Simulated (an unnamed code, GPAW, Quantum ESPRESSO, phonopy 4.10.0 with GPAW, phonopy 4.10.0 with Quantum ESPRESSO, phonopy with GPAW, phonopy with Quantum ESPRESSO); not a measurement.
**KBiS3 (Pm-3m): converging finite-displacement phonons**

Which setting is enough for the force constants of KBiS3 (Pm-3m)?

Program: Quantum ESPRESSO 7.5. Level of theory: DFT LDA, scalar-relativistic, plane waves, JTH PAW pseudopotentials (first level). Results are calculated unless marked as measured.

Most raw output is cut from this account.

The structure was built from a prototype and need not be the compound's stable phase.

**1. Set-up**

The structure is cubic, space group Pm-3m (No. 221). Conventional cell: a = 5.096 Å, b = 5.096 Å, c = 5.096 Å, α = 90.00°, β = 90.00°, γ = 90.00°. K has 12 S at 3.60 Å nearest. Bi has 6 S at 2.55 Å nearest. S has 2 Bi at 2.55 Å and 4 K at 3.60 Å nearest. Farther neighbours and most contacts between anions are not listed.

**2. A first look**

A cheap run with smearing and empty bands tells whether the crystal has a gap, which sets the smearing width and the k meshes later on.

This step: DFT LDA, scalar-relativistic, plane waves, PAW; PAW set soft_1 (unnamed code).

input.yaml

```yaml
crystal:
  lattice:
    - [5.096, 0.0, 0.0]
    - [0.0, 5.096, 0.0]
    - [0.0, 0.0, 5.096]
  atoms:
    - { symbol: K, position: [0.0, 0.0, 0.0] }
    - { symbol: Bi, position: [0.5, 0.5, 0.5] }
    - { symbol: S, position: [0.5, 0.5, 0.0] }
    - { symbol: S, position: [0.5, 0.0, 0.5] }
    - { symbol: S, position: [0.0, 0.5, 0.5] }
kpoints:
  mp_grid: { grid: [4, 4, 4] }
hamiltonian:
  xc: lda
  pseudopotentials: { kind: paw, paw: { folder: soft_1 }, xc_functional: pbe }
scf:
  occupations: { method: gaussian, width: 0.1 }
output:
  forces: true
  stress: true
  eigenvalues: true
```

Run with:

```bash
> dft run input.yaml --threads 4 --pin off --max-ram 9216MiB --backend cpu --events-out ev --progress --plain --runs-dir out
```

Wall time 0.89 s (4 threads of Arm Neoverse V1, shared host); peak memory 0.37 GiB.

Worked out from the results:

```
pressure          : 1.441 GPa
volume per atom   : 26.47 Å³
gap on the k-mesh : 0 eV
```

No gap opens on this mesh, so smearing is kept; the start stands at 1.4 GPa.

**3. Relaxing the cell, Quantum ESPRESSO LDA**

A level has its own equilibrium cell, which is sought here; levels that aren't relaxed below take the first one's cell. Plane waves with JTH PAW potentials: the basis doesn't move with the atoms and converges with the cutoff.

This step: DFT LDA, scalar-relativistic, plane waves, JTH PAW pseudopotentials (Quantum ESPRESSO 7.5).

relax.py

```python
import os
import numpy as np
from ase.io import read, write
from ase.calculators.espresso import Espresso, EspressoProfile
from ase.constraints import FixSymmetry
from ase.optimize import BFGS
from ase.filters import FrechetCellFilter

def calculator(label):
    return Espresso(profile=EspressoProfile(command='mpirun -n 4 pw.x -nk 4', pseudo_dir=os.path.abspath('pseudo')), directory=label,
                    pseudopotentials={'K': 'K.upf', 'Bi': 'Bi.upf', 'S': 'S.upf'}, kpts=(8, 8, 8),
                    input_data=dict(ecutwfc=54.0, ecutrho=270.0, occupations='smearing', smearing='fd', degauss=0.00735, conv_thr=1e-10,
                                    mixing_beta=0.7, electron_maxstep=200, tprnfor=True, tstress=True))

atoms = read('POSCAR')
atoms.set_constraint(FixSymmetry(atoms, symprec=1e-3))
atoms.calc = calculator('relax')
opt = BFGS(FrechetCellFilter(atoms), trajectory='relax.traj')
if not opt.run(fmax=0.002, steps=80):
    raise RuntimeError('relaxation not converged')
print('cell', atoms.cell.cellpar().round(4), 'volume per atom', round(atoms.get_volume() / len(atoms), 4))
```

POSCAR

```
K  Bi S 
 1.0000000000000000
     5.0960000000000001    0.0000000000000000    0.0000000000000000
     0.0000000000000000    5.0960000000000001    0.0000000000000000
     0.0000000000000000    0.0000000000000000    5.0960000000000001
 K   Bi  S  
   1   1   3
Direct
  0.0000000000000000  0.0000000000000000  0.0000000000000000
  0.5000000000000000  0.5000000000000000  0.5000000000000000
  0.5000000000000000  0.5000000000000000  0.0000000000000000
  0.5000000000000000  0.0000000000000000  0.5000000000000000
  0.0000000000000000  0.5000000000000000  0.5000000000000000
```

Run with:

```bash
> python relax.py
```

Step by step:

```tsv
step	energy less that of the first step (eV)	volume (Å³)
1	0.0000	132.34
2	-0.0056	132.75
3	-0.0435	138.00
4	-0.0440	138.39
```

```tsv
conventional cell, symmetrised	before	after	change
a (Å)	5.096	5.172	+1.5 %
b (Å)	5.096	5.172	+1.5 %
c (Å)	5.096	5.172	+1.5 %
volume (Å³/atom)	26.47	27.68	+4.6 %
```

The relaxed structure:

```
CELL_PARAMETERS angstrom
5.17248 0.00000 0.00000
0.00000 5.17248 0.00000
0.00000 0.00000 5.17248
ATOMIC_POSITIONS crystal
K 0.00000 0.00000 0.00000
Bi 0.50000 0.50000 0.50000
S 0.50000 0.50000 0.00000
S 0.50000 0.00000 0.50000
S 0.00000 0.50000 0.50000
```

Worked out from the results:

* volume per atom: 27.68 Å³

The cutoff is raised for this step, since the stress converges more slowly than the forces and a low one would shrink the cell.

**4. Displaced cells, Quantum ESPRESSO LDA (own cell)**

At the zone centre all cells move alike, so single atoms of the unit cell are moved, by 0.02 Å along the few directions that symmetry leaves unlike. A plane-wave run of another program serves as the yardstick of the series.

forces.py

```python
import os
import numpy as np
from ase.io import read, write
from ase.calculators.espresso import Espresso, EspressoProfile
from glob import glob

def calculator(label):
    return Espresso(profile=EspressoProfile(command='mpirun -n 4 pw.x -nk 4', pseudo_dir=os.path.abspath('pseudo')), directory=label,
                    pseudopotentials={'K': 'K.upf', 'Bi': 'Bi.upf', 'S': 'S.upf'}, kpts=(8, 8, 8),
                    input_data=dict(ecutwfc=40.0, ecutrho=200.0, occupations='smearing', smearing='fd', degauss=0.00735, conv_thr=1e-10,
                                    mixing_beta=0.7, electron_maxstep=200, tprnfor=True, tstress=False))

forces = []
for name in sorted(glob('POSCAR-*')):
    atoms = read(name, format='vasp')
    atoms.calc = calculator(name.replace('POSCAR', 'disp'))
    forces.append(atoms.get_forces())
    print(name, 'energy', round(atoms.get_potential_energy(), 6), 'eV  largest force', round(float(abs(forces[-1]).max()), 5), 'eV/A', flush=True)
np.save('forces.npy', np.array(forces))
```

POSCAR

```
K  Bi S 
 1.0000000000000000
     5.1724841000000010    0.0000000000000000    0.0000000000000000
     0.0000000000000000    5.1724841000000010    0.0000000000000000
     0.0000000000000000    0.0000000000000000    5.1724841000000010
 K   Bi  S  
   1   1   3
Direct
  0.0000000000000000  0.0000000000000000  0.0000000000000000
  0.5000000000000000  0.5000000000000000  0.5000000000000000
  0.5000000000000000  0.5000000000000000  0.0000000000000000
  0.5000000000000000  0.0000000000000000  0.5000000000000000
  0.0000000000000000  0.5000000000000000  0.5000000000000000
```

displace.py

```python
import phonopy
from phonopy.interface.calculator import read_crystal_structure, write_supercells_with_displacements

cell, info = read_crystal_structure('POSCAR', interface_mode='vasp')
ph = phonopy.Phonopy(cell, supercell_matrix=[1, 1, 1], primitive_matrix='P')
ph.generate_displacements(distance=0.02)
write_supercells_with_displacements('vasp', ph.supercell, ph.supercells_with_displacements)
ph.save('phonopy_disp.yaml')
print(len(ph.supercells_with_displacements), 'displaced supercells of', len(ph.supercell), 'atoms')
```

Run with:

```bash
> python displace.py
> python forces.py
```

The largest force components lie between 0.0049 and 0.11 eV/Å; forces this small want a tight SCF. The forces are taken at 40 Ry, well under the cutoff of the relaxation, so they carry a larger basis error.

**5. Force constants by phonopy, Quantum ESPRESSO LDA (own cell)**

Forces over shifts give the constants, symmetry fills in the rest, and the drift of the forces is removed so that the acoustic modes vanish at Γ.

phonons.py

```python
import numpy as np
import phonopy

ph = phonopy.load('phonopy_disp.yaml', produce_fc=False, is_nac=False)
f = np.load('forces.npy')
ph.forces = f - f.mean(axis=1, keepdims=True)
ph.produce_force_constants()
ph.symmetrize_force_constants()
ph.run_qpoints([[0, 0, 0]])
print('THz', np.round(ph.qpoints.frequencies[0], 3))
ph.set_irreps([0, 0, 0], degeneracy_tolerance=0.05)
ph.show_irreps()
```

Run with:

```bash
> python phonons.py
```

Worked out from the results:

- highest optical zone-centre mode (no LO-TO term): 245.7 cm⁻¹
- lowest optical zone-centre mode: -81.89 cm⁻¹

No LO-TO term; unit eigenvectors of the mass-weighted matrix. Modes at Γ, with each element's share of the kinetic energy (negative means imaginary):

```tsv
mode	frequency (cm⁻¹)	symmetry	K %	Bi %	S %
1	-81.9	T1u	2	18	81
2	-81.9	T1u	2	18	81
3	-81.9	T1u	2	18	81
4	-67.6	T2u	0	0	100
5	-67.6	T2u	0	0	100
6	-67.6	T2u	0	0	100
7	0.0	T1u	11	61	28
8	0.0	T1u	11	61	28
9	0.0	T1u	11	61	28
10	45.0	T1u	87	12	1
11	45.0	T1u	87	12	1
12	45.0	T1u	87	12	1
13	245.7	T1u	0	10	90
14	245.7	T1u	0	10	90
15	245.7	T1u	0	10	90
```

Displacements in mode 3 (-81.9 cm⁻¹), the largest set to 1:
```
K1   0.00 -0.18 -0.15
Bi2  0.00 -0.26 -0.22
S3   0.00  1.00 -0.08
S4   0.00 -0.09  0.86
S5   0.00  1.00  0.86
```

Displacements in mode 12 (45.0 cm⁻¹), the largest set to 1:
```
K1   0.00  0.57  1.00
Bi2  0.00 -0.09 -0.16
S3   0.00 -0.02 -0.12
S4   0.00 -0.07 -0.03
S5   0.00 -0.02 -0.03
```

The lowest optical mode at Γ is imaginary, 82i cm⁻¹.

**6. Displaced cells, shift 0.02 Å**

A small shift can drown in the noise of the forces and a large one picks up anharmonic terms, so the shift is scanned. Plane waves don't move with the atoms and converge with the cutoff; the PAW setups add fixed atomic parts.

This step: DFT LDA, scalar-relativistic, plane waves, GPAW PAW setups (GPAW 26.7.0).

forces.py

```python
import os
import numpy as np
from ase.io import read, write
from gpaw import GPAW, PW, FermiDirac
from glob import glob
from ase.parallel import parprint, world

def calculator(label):
    return GPAW(mode=PW(600), xc='LDA', kpts={'size': (8, 8, 8), 'gamma': True}, occupations=FermiDirac(0.1),
                convergence={'forces': 1e-4, 'density': 1e-7}, maxiter=200, txt=label + '.txt')

forces = []
for name in sorted(glob('POSCAR-*')):
    atoms = read(name, format='vasp')
    atoms.calc = calculator(name.replace('POSCAR', 'disp'))
    forces.append(atoms.get_forces())
    parprint(name, 'energy', round(atoms.get_potential_energy(), 6), 'eV  largest force', round(float(abs(forces[-1]).max()), 5), 'eV/A', flush=True)
if world.rank == 0:
    np.save('forces.npy', np.array(forces))
```

POSCAR is that of step 4.

displace.py is that of step 4.

Run with:

```bash
> python displace.py
> mpirun -n 4 gpaw python forces.py
```

The largest force components lie between 0.0046 and 0.10 eV/Å; forces this small want a tight SCF.

**7. Force constants by phonopy, shift 0.02 Å**

phonons.py is that of step 5.

Run with:

```bash
> python phonons.py
```

The highest optical mode goes from 246 cm⁻¹ in the first run to 242 cm⁻¹ in the same cell.

**8. Side by side: Quantum ESPRESSO LDA JTH PAW 40 (own cell) and GPAW LDA 600, shift 0.02 A**

Both runs label their modes, so like is set beside like.

Numbers from this step:

* root-mean-square difference: 1.84 cm⁻¹
* largest difference: 3.55 cm⁻¹

Optical modes, paired by symmetry label. Frequencies side by side, by row:

```tsv
q (reciprocal lattice)	mode	Quantum ESPRESSO LDA JTH PAW 40 (own cell) (cm⁻¹)	GPAW LDA 600, shift 0.02 A (cm⁻¹)
0 0 0	1	-81.89	-81.79
0 0 0	2	-81.89	-81.79
0 0 0	3	-81.89	-81.79
0 0 0	4	-67.6	-67.45
0 0 0	5	-67.6	-67.45
0 0 0	6	-67.6	-67.45
0 0 0	10	45.04	44.07
0 0 0	11	45.04	44.07
0 0 0	12	45.04	44.07
0 0 0	13	245.7	242.1
0 0 0	14	245.7	242.1
0 0 0	15	245.7	242.1
```

The largest difference on the solved modes is 3.5 cm⁻¹, 1.4 % of the first level's highest frequency, on a mode that goes from 246 to 242 cm⁻¹.

**9. Forces on displaced atoms, shift 0.001 Å**

forces.py is that of step 6.

POSCAR is that of step 6.

Edit displace.py of step 6 so:

```diff
@@ -5,3 +5,3 @@
 ph = phonopy.Phonopy(cell, supercell_matrix=[1, 1, 1], primitive_matrix='P')
-ph.generate_displacements(distance=0.02)
+ph.generate_displacements(distance=0.001)
 write_supercells_with_displacements('vasp', ph.supercell, ph.supercells_with_displacements)
```

Run with:

```bash
> python displace.py
> mpirun -n 4 gpaw python forces.py
```

The largest force components lie between 2.3e-4 and 0.0052 eV/Å; forces this small want a tight SCF.

**10. From forces to phonons, shift 0.001 Å**

phonons.py is that of step 7.

Run with:

```bash
> python phonons.py
```

The highest optical mode goes from 246 cm⁻¹ in the first run to 242 cm⁻¹ in the same cell.

**11. The two compared: Quantum ESPRESSO LDA JTH PAW 40 (own cell) and GPAW LDA 600, shift 0.001 A**

Numbers from this step:

| Property | Result |
| --- | --- |
| root-mean-square difference | 1.95 cm⁻¹ |
| largest difference | 3.75 cm⁻¹ |

Optical modes, paired by symmetry label. Frequencies side by side, by row:

```tsv
q (reciprocal lattice)	mode	Quantum ESPRESSO LDA JTH PAW 40 (own cell) (cm⁻¹)	GPAW LDA 600, shift 0.001 A (cm⁻¹)
0 0 0	1	-81.89	-81.76
0 0 0	2	-81.89	-81.76
0 0 0	3	-81.89	-81.76
0 0 0	4	-67.6	-67.37
0 0 0	5	-67.6	-67.37
0 0 0	6	-67.6	-67.37
0 0 0	10	45.04	44.03
0 0 0	11	45.04	44.03
0 0 0	12	45.04	44.03
0 0 0	13	245.7	241.9
0 0 0	14	245.7	241.9
0 0 0	15	245.7	241.9
```

The largest difference on the solved modes is 3.8 cm⁻¹, 1.5 % of the first level's highest frequency, on a mode that goes from 246 to 242 cm⁻¹.

**12. Forces on displaced atoms, shift 0.005 Å**

forces.py is that of step 9.

POSCAR is that of step 9.

Edit displace.py of step 9 so:

```diff
@@ -5,3 +5,3 @@
 ph = phonopy.Phonopy(cell, supercell_matrix=[1, 1, 1], primitive_matrix='P')
-ph.generate_displacements(distance=0.001)
+ph.generate_displacements(distance=0.005)
 write_supercells_with_displacements('vasp', ph.supercell, ph.supercells_with_displacements)
```

Run with:

```bash
> python displace.py
> mpirun -n 4 gpaw python forces.py
```

The largest force components lie between 0.0011 and 0.026 eV/Å; forces this small want a tight SCF.

**13. Force constants by phonopy, shift 0.005 Å**

phonons.py is that of step 10.

Run with:

```bash
> python phonons.py
```

The highest optical mode goes from 246 cm⁻¹ in the first run to 242 cm⁻¹ in the same cell.

**14. The two compared: Quantum ESPRESSO LDA JTH PAW 40 (own cell) and GPAW LDA 600, shift 0.005 A**

Worked out from the results:

| Item | Value |
| --- | --- |
| root-mean-square difference | 1.93 cm⁻¹ |
| largest difference | 3.72 cm⁻¹ |

Optical modes, paired by symmetry label. Frequencies side by side, by row:

```tsv
q (reciprocal lattice)	mode	Quantum ESPRESSO LDA JTH PAW 40 (own cell) (cm⁻¹)	GPAW LDA 600, shift 0.005 A (cm⁻¹)
0 0 0	1	-81.89	-81.75
0 0 0	2	-81.89	-81.75
0 0 0	3	-81.89	-81.75
0 0 0	4	-67.6	-67.37
0 0 0	5	-67.6	-67.37
0 0 0	6	-67.6	-67.37
0 0 0	10	45.04	44.05
0 0 0	11	45.04	44.05
0 0 0	12	45.04	44.05
0 0 0	13	245.7	242
0 0 0	14	245.7	242
0 0 0	15	245.7	242
```

The largest difference on the solved modes is 3.7 cm⁻¹, 1.5 % of the first level's highest frequency, on a mode that goes from 246 to 242 cm⁻¹.

**15. Displaced cells, shift 0.05 Å**

forces.py is that of step 12.

POSCAR is that of step 12.

Edit displace.py of step 12 so:

```diff
@@ -5,3 +5,3 @@
 ph = phonopy.Phonopy(cell, supercell_matrix=[1, 1, 1], primitive_matrix='P')
-ph.generate_displacements(distance=0.005)
+ph.generate_displacements(distance=0.05)
 write_supercells_with_displacements('vasp', ph.supercell, ph.supercells_with_displacements)
```

Run with:

```bash
> python displace.py
> mpirun -n 4 gpaw python forces.py
```

The largest force components lie between 0.012 and 0.27 eV/Å.

**16. Force constants by phonopy, shift 0.05 Å**

phonons.py is that of step 13.

Run with:

```bash
> python phonons.py
```

The highest optical mode goes from 245.7 cm⁻¹ in the first run to 243.1 cm⁻¹ in the same cell.

**17. Side by side: Quantum ESPRESSO LDA JTH PAW 40 (own cell) and GPAW LDA 600, shift 0.05 A**

Modes are paired by rank here, not by symmetry.

Numbers from this step:

- root-mean-square difference: 1.37 cm⁻¹
- largest difference: 2.59 cm⁻¹

Mode numbers are those of the first run; the acoustic modes at Γ are left out. Frequencies side by side, by row:

```tsv
q (reciprocal lattice)	mode	Quantum ESPRESSO LDA JTH PAW 40 (own cell) (cm⁻¹)	GPAW LDA 600, shift 0.05 A (cm⁻¹)
0 0 0	1	-81.89	-81.94
0 0 0	2	-81.89	-81.94
0 0 0	3	-81.89	-81.94
0 0 0	4	-67.6	-67.9
0 0 0	5	-67.6	-67.9
0 0 0	6	-67.6	-67.9
0 0 0	10	45.04	44.22
0 0 0	11	45.04	44.22
0 0 0	12	45.04	44.22
0 0 0	13	245.7	243.1
0 0 0	14	245.7	243.1
0 0 0	15	245.7	243.1
```

The largest difference on the solved modes is 2.6 cm⁻¹, 1.1 % of the first level's highest frequency.

**18. Forces on displaced atoms, shift 0.1 Å**

forces.py is that of step 15.

POSCAR is that of step 15.

Edit displace.py of step 15 so:

```diff
@@ -5,3 +5,3 @@
 ph = phonopy.Phonopy(cell, supercell_matrix=[1, 1, 1], primitive_matrix='P')
-ph.generate_displacements(distance=0.05)
+ph.generate_displacements(distance=0.1)
 write_supercells_with_displacements('vasp', ph.supercell, ph.supercells_with_displacements)
```

Run with:

```bash
> python displace.py
> mpirun -n 4 gpaw python forces.py
```

The largest force components lie between 0.024 and 0.56 eV/Å.

**19. Force constants by phonopy, shift 0.1 Å**

phonons.py is that of step 16.

Run with:

```bash
> python phonons.py
```

The highest optical mode goes from 245.7 cm⁻¹ in the first run to 246.5 cm⁻¹ in the same cell.

**20. Side by side: Quantum ESPRESSO LDA JTH PAW 40 (own cell) and GPAW LDA 600, shift 0.1 A**

Numbers from this step:

```yaml
root_mean_square_difference: 1.05 cm⁻¹
largest_difference: 1.8 cm⁻¹
```

(Continued in part 2 of 2.)

[Host names and launcher messages were left out of these logs when they were recorded.]

[Logs are printed without paths, hosts, clocks, repeated set-up lines and the standing remarks that a program may print on its own settings, such as how far it seeks lower states.]

[Hosts, paths, dates, database ids (printed as entryN), source tags and the programs' standing remarks are cut or masked in the printed files.]
